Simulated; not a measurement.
## Decaying states in the gap of Ba4As2S

Aim: relax a made-up compound, Ba4As2S, and see how good a tunnel barrier it would be. It is built by putting S for O, Ba for Ca in the Ca4As2O structure of space group I4/mmm, with the volume rescaled by atomic radii. The parent structure comes from the Materials Project.

Program: an electronic-structure code. Level of theory: LDA DFT, plane waves, PAW files, in the first sound run; inputs show where later runs differ. Results are calculated unless marked as measured.

Most raw output is cut from this account.

The structure was built from a prototype and need not be the compound's stable phase.

### 1. Set-up

The structure is tetragonal, space group I4/mmm (No. 139). The conventional cell has a = 5.058 Å, b = 5.058 Å, c = 17.140 Å, α = 90.00°, β = 90.00°, γ = 90.00°. Ba has 1 S at 2.94 Å and 5 As at 3.29 to 3.62 Å nearest. Nearest to Ba lie 2 S at 2.53 Å and 4 As at 3.45 Å. Nearest to As lie 9 Ba at 3.29 to 3.62 Å. Nearest to S lie 6 Ba at 2.53 to 2.94 Å. It derives from Ca4As2O. S for O, Ba for Ca in the Ca4As2O structure of space group I4/mmm. Farther neighbours and most contacts between anions are not listed.

Coordinates:

```cif
data_structure
_symmetry_space_group_name_H-M 'I4/mmm'
_symmetry_Int_Tables_number 139
_cell_length_a 5.0576
_cell_length_b 5.0576
_cell_length_c 17.1401
_cell_angle_alpha 90.000
_cell_angle_beta 90.000
_cell_angle_gamma 90.000
_cell_volume 438.44
loop_
_atom_site_label
_atom_site_type_symbol
_atom_site_symmetry_multiplicity
_atom_site_Wyckoff_symbol
_atom_site_fract_x
_atom_site_fract_y
_atom_site_fract_z
_atom_site_occupancy
Ba1 Ba 4 e 0.50000 0.50000 0.17140 1
Ba2 Ba 4 c 0.50000 0.00000 0.00000 1
As1 As 4 e 0.50000 0.50000 0.36314 1
S1 S 2 b 0.50000 0.50000 0.00000 1
```

### 2. Relaxing the new crystal

The substituted atoms don't fit the parent's cell, so cell and atoms relax together. A small smearing keeps the run stable in case the gap closes on the way.

File input.yaml:

```yaml
crystal:
  lattice:
    - [-2.5288234034, 2.5288234034, 8.5700437138]
    - [2.5288234034, -2.5288234034, 8.5700437138]
    - [2.5288234034, 2.5288234034, -8.5700437138]
  atoms:
    - { symbol: Ba, position: [0.6713968, 0.6713968, 0.0] }
    - { symbol: Ba, position: [0.3286032, 0.3286032, 0.0] }
    - { symbol: Ba, position: [0.0, 0.5, 0.5] }
    - { symbol: Ba, position: [0.5, 0.0, 0.5] }
    - { symbol: As, position: [0.86314396, 0.86314396, 0.0] }
    - { symbol: As, position: [0.13685604, 0.13685604, 0.0] }
    - { symbol: S, position: [0.5, 0.5, 0.0] }
kpoints:
  mp_grid: { grid: [6, 6, 6] }
scf:
  occupations: { method: gaussian, width: 0.03 }
hamiltonian:
  xc: lda
output:
  forces: true
  stress: true
relax:
  f_tol: 0.02
  max_steps: 60
  cell: {}
```

Command:

```sh
> dft run input.yaml --threads 2 --pin off --max-ram 4096MiB --backend cpu --events-out ev --progress --plain --runs-dir out
```

Elapsed: 100 s, on 2 threads of Arm Neoverse V2, shared host; peak memory 0.68 GiB.

Relaxation path:

```csv
step,energy less that of the first step (eV),largest force component (eV/Å),pressure (GPa),volume (Å³)
1,0.0000,1.2813,11.22,219.22
2,-1.6277,0.6109,4.18,243.00
3,-2.1636,0.1474,0.90,259.30
4,-2.2300,0.0421,0.15,264.25
5,-2.2291,0.1484,-0.02,265.50
6,-2.2348,0.0067,0.05,264.90
7,-2.2353,0.0010,0.01,265.21
8*,-2.2469,0.0008,0.08,265.21
9,-2.2471,0.0017,0.00,265.85
10*,-2.2471,0.0016,0.00,265.85
```

Relaxation steps marked * repeat the geometry before them on a plane-wave basis chosen anew for their cell, so energy and pressure can jump there. Relaxation step 5 was tried and not accepted.

The run keeps the 16 symmetry operations that it works with, so distortions that break them were not tested.

```csv
"conventional cell, symmetrised",before,after,change
a (Å),5.058,5.623,+11.2 %
b (Å),5.058,5.623,+11.2 %
c (Å),17.140,16.816,-1.9 %
volume (Å³/atom),31.32,37.98,+21.3 %
```

The atoms that moved most (Å, as changes of fractional coordinates times the final cell):

```csv
atom,dx,dy,dz,length
Ba1,0.000,0.000,0.241,0.241
Ba2,0.000,0.000,-0.241,0.241
As5,0.000,0.000,0.147,0.147
As6,0.000,0.000,-0.147,0.147
```

The relaxed structure:

```cif
data_structure
_symmetry_space_group_name_H-M 'P 1'
_symmetry_Int_Tables_number 1
_cell_length_a 9.3008
_cell_length_b 9.3008
_cell_length_c 9.3008
_cell_angle_alpha 144.810
_cell_angle_beta 144.810
_cell_angle_gamma 50.618
_cell_volume 265.85
loop_
_atom_site_label
_atom_site_type_symbol
_atom_site_fract_x
_atom_site_fract_y
_atom_site_fract_z
_atom_site_occupancy
Ba1 Ba 0.68571 0.68571 0.00000 1
Ba2 Ba 0.31429 0.31429 0.00000 1
Ba3 Ba 0.00000 0.50000 0.50000 1
Ba4 Ba 0.50000 0.00000 0.50000 1
As5 As 0.87190 0.87190 0.00000 1
As6 As 0.12810 0.12810 0.00000 1
S7 S 0.50000 0.50000 0.00000 1
```

This step gave:

```
free energy  : -33543.3180 eV
Fermi energy : 7.164 eV
pressure     : 4.97e-4 GPa
```

The largest force component on a free atom ends at 0.0016 eV/Å.

### 3. The bulk crystal and its band edges

The energy window and the wavevectors of the next steps follow from the band edges, so these are searched first, off the mesh as well.

File input.yaml:

```yaml
crystal:
  lattice:
    - [-2.8115092686, 2.8115092686, 8.4080761707]
    - [2.8115092686, -2.8115092686, 8.4080761707]
    - [2.8115092686, 2.8115092686, -8.4080761707]
  atoms:
    - { symbol: Ba, position: [0.6857089317, 0.6857089317, 0.0] }
    - { symbol: Ba, position: [0.3142910683, 0.3142910683, 0.0] }
    - { symbol: Ba, position: [0.0, 0.5, 0.5] }
    - { symbol: Ba, position: [0.5, 0.0, 0.5] }
    - { symbol: As, position: [0.8719020616, 0.8719020616, 0.0] }
    - { symbol: As, position: [0.1280979384, 0.1280979384, 0.0] }
    - { symbol: S, position: [0.5, 0.5, 0.0] }
kpoints:
  mp_grid: { grid: [6, 6, 6] }
  band_path: { path: [VBM, CBM], npoints: 30 }
scf:
  occupations: { method: fixed }
hamiltonian:
  xc: lda
output:
  eigenvalues: true
  write_potential: true
  write_density: true
  volumetric_format: npy
```

It took 40 s on 2 threads; peak memory 0.7 GiB.

This step gave:

- Fermi energy: 6.993 eV
- gap on the k-mesh: 0.3434 eV
- gap on path: 0.3227 eV, by band count; negative where bands overlap
- direct gap on path: 0.3434 eV
- edge places on path: 0, 0.1399 1/A along the path

The electronic bands at the labelled points (eV, zero at the Fermi level (highest filled level under fixed occupations); # counts the bands kept):

```csv
point,#5,#6,#7,#8,#9,#10,#11,#12
VBM,-1.02,-0.95,-0.77,-0.52,0.02,0.59,0.77,0.89
halfway,-0.99,-0.97,-0.54,-0.44,0.01,0.45,0.60,0.78
CBM,-0.97,-0.97,-0.40,-0.40,0.00,0.34,0.51,0.79
```

The searched edges give 0.323 eV, under the 0.343 eV of the mesh, which misses an edge.

### 4. Complex bands

This step: LDA DFT, plane waves, PAW files; complex bands by layer matching along the plane's normal.

The same crystal is laid in a cell whose first two vectors span the (001) plane (indices of the standard conventional cell, whose axes can be ordered otherwise than in the bulk input). At fixed energy and wavevector in the plane the solver finds all kz, real and complex. A few wavevectors are listed, (0, 0), (0.0885, -0.0885) and (0.5, 0) in units of the plane's reciprocal vectors; the slowest state needn't be among them.

File input.yaml:

```yaml
crystal:
  lattice:
    - [5.623018537, 0.0, 0.0]
    - [0.0, 5.623018537, 0.0]
    - [2.811509269, 2.811509269, 8.408076171]
  atoms:
    - { symbol: Ba, position: [0.3142910683, 0.3142910683, 0.3714178634] }
    - { symbol: Ba, position: [0.6857089317, 0.6857089317, 0.6285821366] }
    - { symbol: Ba, position: [0.5, 0.0, 0.0] }
    - { symbol: Ba, position: [0.0, 0.5, 0.0] }
    - { symbol: As, position: [0.1280979384, 0.1280979384, 0.7438041232] }
    - { symbol: As, position: [0.8719020616, 0.8719020616, 0.2561958768] }
    - { symbol: S, position: [0.5, 0.5, 0.0] }
kpoints:
  mp_grid: { grid: [4, 4, 4] }
scf:
  occupations: { method: fixed }
hamiltonian:
  xc: lda
output:
  eigenvalues: true
  transmission:
    leads: [[0, 0]]
    kpoints: [[0.0, 0.0], [0.0885, -0.0885], [0.5, 0.0]]
    e_range: [-1.0, 1.32]
    de: 0.06
```

The job ended after 89 s (2 threads; peak memory 1.2 GiB).

Numbers from this step:

```
free energy                                               : -33543.3022 eV
Fermi energy                                              : 6.998 eV
gap on the k-mesh                                         : 0.3395 eV
level to which the leads are filled                       : 0.1698 eV from the Fermi level
decay constant at the filling level, zone centre          : 0.04417 Å⁻¹
decay constant at the filling level, slowest listed point : 0.0442 Å⁻¹
```

K parallel (0, 0); values up to 1.5 1/Å, a degenerate pair printed once or twice; energies at which all values exceed this have no row. The Im kz of the slowest decaying states by energy, zero at the highest filled level on the SCF mesh:

```csv
energy (eV),decay 1 (Å⁻¹),decay 2 (Å⁻¹),decay 3 (Å⁻¹),decay 4 (Å⁻¹)
-1.000,0.116,0.422,0.507,0.514
-0.880,0.105,0.129,0.404,0.489
-0.820,0.0949,0.155,0.392,0.480
-0.700,0.0503,0.182,0.365,0.459
-0.640,0.0548,0.186,0.349,0.447
-0.520,0.122,0.169,0.316,0.422
-0.460,0.133,0.137,0.301,0.409
-0.340,0.156,0.283,0.381,0.402
-0.280,0.0549,0.163,0.278,0.366
-0.160,0.173,0.223,0.271,0.334
-0.100,0.177,0.257,0.268,0.316
0.020,0.0205,0.182,0.261,0.277
0.080,0.0375,0.183,0.254,0.257
0.200,0.0449,0.184,0.201,0.249
0.260,0.0394,0.167,0.183,0.244
0.380,0.0458,0.180,0.232,0.279
0.440,0.178,0.226,0.242,0.270
0.560,0.0594,0.171,0.210,0.256
0.620,0.167,0.202,0.210,0.250
0.740,0.157,0.181,0.241,0.290
0.800,0.0392,0.151,0.169,0.237
0.920,0.0900,0.135,0.141,0.232
0.980,0.100,0.123,0.126,0.230
1.100,0.0726,0.104,0.109,0.227
1.160,0.00785,0.0930,0.109,0.226
1.280,0.0938,0.103,0.223,0.322
```

K parallel (0, 0). Re kz of states that move upwards against energy, zero at the highest filled level on the SCF mesh:

```csv
energy (eV),channel 1 (Å⁻¹),channel 2 (Å⁻¹),channel 3 (Å⁻¹)
-1.000,-0.0743,-0.0743,-
-0.940,-,-,-
-0.820,-,-,-
-0.760,-,-,-
-0.700,-,-,-
-0.580,-0.194,-,-
-0.520,-0.171,-,-
-0.460,-0.153,-,-
-0.400,-0.135,0.0462,0.0462
-0.280,-0.103,-,-
-0.220,-0.0868,-,-
-0.160,-0.0703,-,-
-0.040,-0.0312,-,-
0.020,-,-,-
0.080,-,-,-
0.200,-,-,-
0.260,-,-,-
0.320,-,-,-
0.440,-0.267,0.0610,-
0.500,-0.214,0.0836,-
0.560,-0.173,0.105,-
0.680,-0.0997,0.148,-
0.740,-0.0586,0.169,-
0.800,0.190,-,-
0.860,0.211,-,-
0.980,0.254,-,-
1.040,0.277,-,-
1.100,0.304,-,-
1.220,0.0730,0.0730,-
1.280,-0.340,0.104,0.104
```

K parallel (0.0885, -0.0885); values up to 1.5 1/Å, a degenerate pair printed once or twice; energies at which all values exceed this have no row. Im kz of the slowest decaying states against energy, zero at the highest filled level on the SCF mesh:

```csv
energy (eV),decay 1 (Å⁻¹),decay 2 (Å⁻¹),decay 3 (Å⁻¹),decay 4 (Å⁻¹)
-1.000,0.0452,0.136,0.414,0.444
-0.880,0.0896,0.116,0.126,0.394
-0.820,0.0760,0.118,0.148,0.383
-0.700,0.0969,0.180,0.359,0.362
-0.640,0.123,0.182,0.331,0.352
-0.520,0.0404,0.143,0.271,0.335
-0.460,0.0421,0.140,0.144,0.257
-0.340,0.169,0.251,0.318,0.332
-0.280,0.191,0.250,0.313,0.346
-0.160,0.222,0.247,0.303,0.358
-0.100,0.233,0.245,0.298,0.359
0.020,0.217,0.238,0.284,0.287
0.080,0.0546,0.214,0.234,0.281
0.200,0.0869,0.211,0.224,0.266
0.260,0.0956,0.209,0.217,0.257
0.380,0.102,0.202,0.205,0.238
0.440,0.0991,0.192,0.201,0.228
0.560,0.0559,0.168,0.192,0.193
0.620,0.122,0.151,0.184,0.225
0.740,0.0856,0.152,0.170,0.280
0.800,0.0737,0.128,0.136,0.269
0.920,0.0693,0.116,0.194,0.252
0.980,0.0737,0.119,0.204,0.245
1.100,0.0106,0.113,0.193,0.225
1.160,0.103,0.167,0.231,0.248
1.280,0.0680,0.0944,0.131,0.225
```

K parallel (0.0885, -0.0885). The Re kz of states that move upwards by energy, zero at the highest filled level on the SCF mesh:

```csv
energy (eV),channel 1 (Å⁻¹),channel 2 (Å⁻¹)
-1.000,-0.111,-
-0.940,-,-
-0.880,-,-
-0.820,-,-
-0.760,0.0539,-
-0.700,0.187,-
-0.640,0.271,-
-0.580,0.325,-
-0.520,0.0469,-
-0.460,-,-
-0.400,-0.290,-
-0.340,-0.213,-
-0.280,-0.172,-
-0.220,-0.141,-
-0.160,-0.115,-
-0.100,-0.0889,-
-0.040,-0.0602,-
0.020,-0.00614,-
0.080,-,-
0.200,-,-
0.260,-,-
0.320,-,-
0.380,-,-
0.440,-,-
0.500,-,-
0.560,-,-
0.620,0.0682,-
0.680,-0.287,0.134
0.740,-0.184,0.219
0.800,-,-
0.860,-,-
0.920,0.147,-
0.980,0.198,-
1.040,0.238,-
1.100,0.277,-
1.160,0.0646,0.329
1.220,0.0964,-
1.280,0.123,-
```

K parallel (0.5, 0); values up to 1.5 1/Å, a degenerate pair printed once or twice; energies at which all values exceed this have no row. Im kz of the slowest decaying states against energy, zero at the highest filled level on the SCF mesh:

```csv
energy (eV),decay 1 (Å⁻¹),decay 2 (Å⁻¹),decay 3 (Å⁻¹),decay 4 (Å⁻¹)
-1.000,0.188,0.297,0.828,1.00
-0.880,0.0774,0.178,0.321,0.812
-0.820,0.0960,0.142,0.330,0.804
-0.700,0.110,0.168,0.345,0.787
-0.640,0.110,0.209,0.350,0.779
-0.520,0.0986,0.252,0.359,0.761
-0.460,0.0850,0.266,0.362,0.752
-0.340,0.284,0.367,0.734,0.940
-0.280,0.291,0.368,0.725,0.934
-0.160,0.086,0.300,0.370,0.706
-0.100,0.113,0.302,0.370,0.697
0.020,0.147,0.305,0.369,0.677
0.080,0.159,0.305,0.368,0.667
0.200,0.178,0.304,0.365,0.646
0.260,0.185,0.302,0.364,0.635
0.380,0.198,0.296,0.359,0.614
0.440,0.203,0.291,0.356,0.602
0.560,0.212,0.281,0.349,0.579
0.620,0.216,0.274,0.345,0.567
0.740,0.222,0.257,0.336,0.541
0.800,0.224,0.245,0.331,0.528
0.920,0.214,0.227,0.320,0.501
0.980,0.189,0.228,0.314,0.486
1.100,0.229,0.301,0.455,0.775
1.160,0.136,0.229,0.293,0.438
1.280,0.202,0.227,0.277,0.402
```

At the listed wavevectors the last open channel is at +0.02 eV and the next at +0.38 eV on the grid. At +0.14 eV, the grid energy nearest the filling level (the middle of the gap on the SCF mesh), the slowest state at the listed wavevectors decays with κ = 0.0442 Å⁻¹, its amplitude falling by e over 23 Å. Through 1 nm of this crystal that state's transmission falls by exp(−2 × 0.0442 Å⁻¹ × 10 Å) = 0.41.

### 5. Band edges at another level, cutoff 1088.46 eV

This step: LDA DFT, plane waves, norm-conserving files.

The edges again with norm-conserving files, at the same atoms. Against that run the cutoff is 1088 eV against 420.

File input.yaml:

```yaml
crystal:
  lattice:
    - [-2.8115092686, 2.8115092686, 8.4080761707]
    - [2.8115092686, -2.8115092686, 8.4080761707]
    - [2.8115092686, 2.8115092686, -8.4080761707]
  atoms:
    - { symbol: Ba, position: [0.6857089317, 0.6857089317, 0.0] }
    - { symbol: Ba, position: [0.3142910683, 0.3142910683, 0.0] }
    - { symbol: Ba, position: [0.0, 0.5, 0.5] }
    - { symbol: Ba, position: [0.5, 0.0, 0.5] }
    - { symbol: As, position: [0.8719020616, 0.8719020616, 0.0] }
    - { symbol: As, position: [0.1280979384, 0.1280979384, 0.0] }
    - { symbol: S, position: [0.5, 0.5, 0.0] }
kpoints:
  mp_grid: { grid: [6, 6, 6] }
  band_path: { path: [VBM, CBM], npoints: 30 }
scf:
  occupations: { method: fixed }
hamiltonian:
  xc: lda
  pseudopotentials: { kind: nc }
output:
  eigenvalues: true
```

Elapsed: 2.8 min, on 2 threads; peak memory 1.5 GiB.

Numbers from this step:

| Property | Result |
| --- | --- |
| free energy | -9132.5926 eV |
| Fermi energy | 7.079 eV |
| gap on the k-mesh | 0.3410 eV |
| gap on path | 0.3204 eV, by band count; negative where bands overlap |
| direct gap on path | 0.3410 eV |

The electronic bands at the labelled points (eV, zero at the Fermi level (highest filled level under fixed occupations); # counts the bands kept):

```csv
point,#5,#6,#7,#8,#9,#10,#11,#12
VBM,-1.02,-0.95,-0.77,-0.52,0.02,0.59,0.77,0.89
halfway,-0.99,-0.97,-0.54,-0.44,0.01,0.45,0.60,0.78
CBM,-0.97,-0.97,-0.40,-0.40,0.00,0.34,0.51,0.79
```

The searched edges give 0.320 eV, under the 0.341 eV of the mesh, which misses an edge.

### 6. Complex bands at another level

This step: LDA DFT, plane waves, norm-conserving files; complex bands by layer matching along the plane's normal.

The complex bands at that level, over its own gap, at (0, 0) and (0.0885, -0.0885).

File input.yaml:

```yaml
crystal:
  lattice:
    - [5.623018537, 0.0, 0.0]
    - [0.0, 5.623018537, 0.0]
    - [2.811509269, 2.811509269, 8.408076171]
  atoms:
    - { symbol: Ba, position: [0.3142910683, 0.3142910683, 0.3714178634] }
    - { symbol: Ba, position: [0.6857089317, 0.6857089317, 0.6285821366] }
    - { symbol: Ba, position: [0.5, 0.0, 0.0] }
    - { symbol: Ba, position: [0.0, 0.5, 0.0] }
    - { symbol: As, position: [0.1280979384, 0.1280979384, 0.7438041232] }
    - { symbol: As, position: [0.8719020616, 0.8719020616, 0.2561958768] }
    - { symbol: S, position: [0.5, 0.5, 0.0] }
kpoints:
  mp_grid: { grid: [4, 4, 4] }
scf:
  occupations: { method: fixed }
hamiltonian:
  xc: lda
  pseudopotentials: { kind: nc }
output:
  eigenvalues: true
  transmission:
    leads: [[0, 0]]
    kpoints: [[0.0, 0.0], [0.0885, -0.0885]]
    e_range: [-1.0, 1.32]
    de: 0.06
```

Run time: 0.18 s. Hardware: 2 threads; peak memory 0.2 GiB.

The input was rejected at the start.

The program's message: “Error: memory limit exceeded: the `transmission` phase of `transmission` needs 5.67 GiB against the run's memory maximum of 4.00 GiB; largest carriers: transmission 5.31 GiB, unmodelled-tail allowance …”

### 7. The same cell, other settings

This step: LDA DFT, plane waves, PAW files; complex bands by layer matching along the plane's normal; changed: kpoints.mp_grid.grid = [1, 1, 1], hamiltonian.xc = "revpbe", basis.xc_grid = 2.

This run repeats an earlier one, its twin (the complex run, plane (001)), with three settings changed (kpoints.mp_grid.grid, hamiltonian.xc, basis.xc_grid; files written aside). It is meant to test whether the SCF mesh is converged, how much rests on the functional and whether the numerical route changes the result or only the time. Where the input is shown as a difference, that is against the step before, not the twin.

Edit input.yaml of step 6 so:

```diff
@@ -14,3 +14,3 @@
 kpoints:
-  mp_grid: { grid: [4, 4, 4] }
+  mp_grid: { grid: [1, 1, 1] }
 scf:
@@ -18,4 +18,3 @@
 hamiltonian:
-  xc: lda
-  pseudopotentials: { kind: nc }
+  xc: revpbe
 output:
@@ -24,4 +23,6 @@
     leads: [[0, 0]]
-    kpoints: [[0.0, 0.0], [0.0885, -0.0885]]
+    kpoints: [[0.0, 0.0], [0.0885, -0.0885], [0.5, 0.0]]
     e_range: [-1.0, 1.32]
     de: 0.06
+basis:
+  xc_grid: 2
```

Wall time 86 s (2 threads); peak memory 1.2 GiB.

Residual by cycle:

cycle, log10 residual and a bar from the least value:
```
        1        0.2 ##############################
        2       -0.7 ###########################
        3       -1.5 ########################
        4       -2.3 #####################
        5       -2.9 ##################
        6       -4.3 #############
        7       -4.7 ############
        8       -5.5 #########
        9       -6.4 ######
       10       -7.9
```

The run finished with changed settings (kpoints.mp_grid.grid = [1, 1, 1], hamiltonian.xc = "revpbe" and basis.xc_grid = 2); it serves as a test.

The least decay constant is 0.0556 Å⁻¹ against 0.0442 Å⁻¹ in the twin: a change of +26 %.

The two runs compared:

```csv
quantity,this run,sound run,difference
Fermi energy (eV),7.6386,6.9981,0.641
gap on the k-mesh (eV),0.40405,0.33953,0.0645
level to which the leads are filled (eV from the Fermi level),0.20203,0.16976,0.0323
"decay constant at the filling level, zone centre (Å⁻¹)",0.05565,0.04417,0.0115
"decay constant at the filling level, slowest listed point (Å⁻¹)",0.0556,0.0442,0.0114
```

One result that differs is the decay constant at the filling level, zone centre, 0.0556 Å⁻¹ against 0.0442 Å⁻¹.

### 8. Results

- band gap: 0.323 eV
- least decay constant at mid-gap, normal to (001): 0.0442 Å⁻¹

What this shows: With LDA, the slowest decay at the wavevectors tried is κ = 0.0442 Å⁻¹, normal to (001). Through such a film the transmission near mid-gap falls as exp(−2κd), a factor of ten every 26 Å. A free electron under a barrier of half the gap would need a mass of 0.046 mₑ to decay at this rate. The compound is made up by substitution; its stability against other phases and against distortions of the cell's symmetry was not tested. A semilocal functional narrows gaps, so real decay constants are likely larger.

[Logs are printed without paths, hosts, clocks, repeated set-up lines and the standing remarks that a program may print on its own settings, such as how far it seeks lower states.]

[Hosts, paths, dates, database ids (printed as entryN), source tags and the programs' standing remarks are cut or masked in the printed files.]

[New means built here by substitution; the compound itself may be known and measured.]
